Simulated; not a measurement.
# What other settings do to the phonons of HfGe (model cell, started as layered BN type)

Which inputs matter for the phonons of HfGe (model cell, started as layered BN type), and which break the run?

Program: an electronic-structure code. Level of theory: DFT PBEsol, scalar-relativistic, plane waves, norm-conserving pseudopotentials. Results are calculated unless marked as measured.

This is a report of a sequence of runs, with most program output left out.

The structure was built from a prototype and need not be the compound's stable phase.

## 1. The structure

The structure is hexagonal, space group P6_3/mmc (No. 194). Conventional cell: a = 4.582 Å, b = 4.582 Å, c = 5.277 Å, α = 90.00°, β = 90.00°, γ = 120.00°. Hf has 5 Ge at 2.64 to 2.65 Å nearest. Nearest to Ge lie 5 Hf at 2.64 to 2.65 Å. Farther neighbours are not listed.

## 2. Modes at Γ

The cell comes from relaxations at this level that are not shown. The zone centre is the only wavevector solved here; it holds the modes that light can see, as far as symmetry allows. No field response is asked, since the mesh shows no gap.

Contents of input.yaml:

```yaml
crystal:
  lattice:
    - [4.5819897329, -3.063e-06, 0.0]
    - [-2.2909922138, 3.9681210401, 0.0]
    - [0.0, 0.0, 5.2774181256]
  atoms:
    - { symbol: Hf, position: [0.3333333333, 0.6666666667, 0.25] }
    - { symbol: Hf, position: [0.6666666667, 0.3333333333, 0.75] }
    - { symbol: Ge, position: [0.6666666667, 0.3333333333, 0.25] }
    - { symbol: Ge, position: [0.3333333333, 0.6666666667, 0.75] }
kpoints:
  mp_grid: { grid: [12, 12, 6] }
hamiltonian:
  xc: pbesol
  pseudopotentials: { kind: nc }
scf:
  occupations: { method: methfessel_paxton, width: 0.15 }
output:
  eigenvalues: true
phonons:
  method: dfpt
```

On the command line:

```bash
$ dft run input.yaml --threads 4 --pin off --max-ram 7168MiB --backend cpu --events-out ev --progress --plain --runs-dir out
```

It took 13 min on 4 threads of Arm Neoverse V1, shared host; peak memory 6.3 GiB; 50 min of CPU time.

This step gave:

```yaml
volume_per_atom: 23.99 Å³
gap_on_the_k_mesh: 0 eV
sum_rule_residual_before_enforcement: 4.51e-4 eV/Å²
point_group: 6/mmm
highest_optical_mode_at_the_zone_centre_no_lo_to_term: 255.3 cm⁻¹
lowest_optical_zone_centre_mode: 78.18 cm⁻¹
```

Patterns of degenerate modes are one choice out of their space. The modes at Γ (shares of kinetic energy by element, %):

```csv
mode,frequency (cm⁻¹),symmetry,Hf %,Ge %
1,0.0,acoustic,71,29
2,0.0,acoustic,71,29
3,0.0,acoustic,71,29
4,78.2,B1g,76,24
5,84.1,E2g,78,22
6,84.1,E2g,78,22
7,211.1,E2g,22,78
8,211.1,E2g,22,78
9,213.8,A2u,29,71
10,215.3,E1u,29,71
11,215.3,E1u,29,71
12,255.3,B1g,24,76
```

Displacements in mode 4 (78.2 cm⁻¹), the largest set to 1:
```
Hf1  0.00  0.00  1.00
Hf2  0.00  0.00 -1.00
Ge3  0.00  0.00 -0.87
Ge4  0.00  0.00  0.87
```

Displacements in mode 11 (215.3 cm⁻¹), the largest set to 1:
```
Hf1 -0.41  0.00  0.00
Hf2 -0.41  0.00  0.00
Ge3  1.00  0.00  0.00
Ge4  1.00  0.00  0.00
```

Before it was imposed, the acoustic sum rule was missed by 4.5e-4 eV/Å². Small misses are needed for a sound result but don't prove that mesh and cutoff are converged. The lowest optical mode is real, 78.2 cm⁻¹.

## 3. Test: Raman by displacements

The change under test: Raman by displacements. Against the base run the input also has a cap on SCF iterations.

Changes to input.yaml since step 2:

```diff
@@ -17,2 +17,3 @@
   occupations: { method: methfessel_paxton, width: 0.15 }
+  max_iter: 90
 output:
@@ -20,2 +21,4 @@
 phonons:
-  method: dfpt
+  method: fd
+  supercell: [1, 1, 1]
+  raman: true
```

The job ended after 0.01 s (4 threads; peak memory 0.07 GiB).

The program refused the input before any cycle.

The program's message: “Error: invalid value for `phonons.raman`: set with method: fd — Raman tensors are formed of the response to a field inside a basis, which finite displacements do not solve; remove raman or use method: …”

The fault put into the input: Raman tensors asked of finite displacements.

## 4. Test: listed wavevectors

The change under test: listed wavevectors. Wavevectors can be solved one by one, with no interpolation.

Changes to input.yaml since step 3:

```diff
@@ -17,3 +17,2 @@
   occupations: { method: methfessel_paxton, width: 0.15 }
-  max_iter: 90
 output:
@@ -21,4 +20,3 @@
 phonons:
-  method: fd
-  supercell: [1, 1, 1]
-  raman: true
+  method: dfpt
+  qpoints: [[0.5, 0, 0], [0.5, 0.5, 0], [0.25, 0, 0]]
```

Elapsed: 11 min, on 4 threads; peak memory 5.3 GiB.

The run was cut off at the time limit after its SCF cycle had converged; no result of it is taken.

The program's message: “Warning: RAYON_NUM_THREADS=4 ignor”

## 5. Results

```json
{"highest optical mode at the zone centre (no LO-TO term), base": "255 cm⁻¹", "lowest optical zone-centre mode, base": "78.2 cm⁻¹"}
```

In words: With Raman by displacements the run was refused at the start: Raman tensors asked of finite displacements. With listed wavevectors the run was stopped at its time limit after 641 s, which says nothing on the setting. With no gap, or one that is small against the smearing, the frequencies hang on the k mesh and the smearing, most of all near Kohn anomalies. Spin-orbit coupling is left out, which can matter for the heavy elements here. The starting cell was built on a prototype and not taken from a measurement, so the phase need not exist. These are harmonic frequencies at zero temperature: anharmonic shifts, linewidths and thermal expansion are left out.

[Logs are printed without paths, hosts, clocks, repeated set-up lines and the standing remarks that a program may print on its own settings, such as how far it seeks lower states.]

[Hosts, paths, dates, database ids (printed as entryN), source tags and the programs' standing remarks are cut or masked in the printed files.]
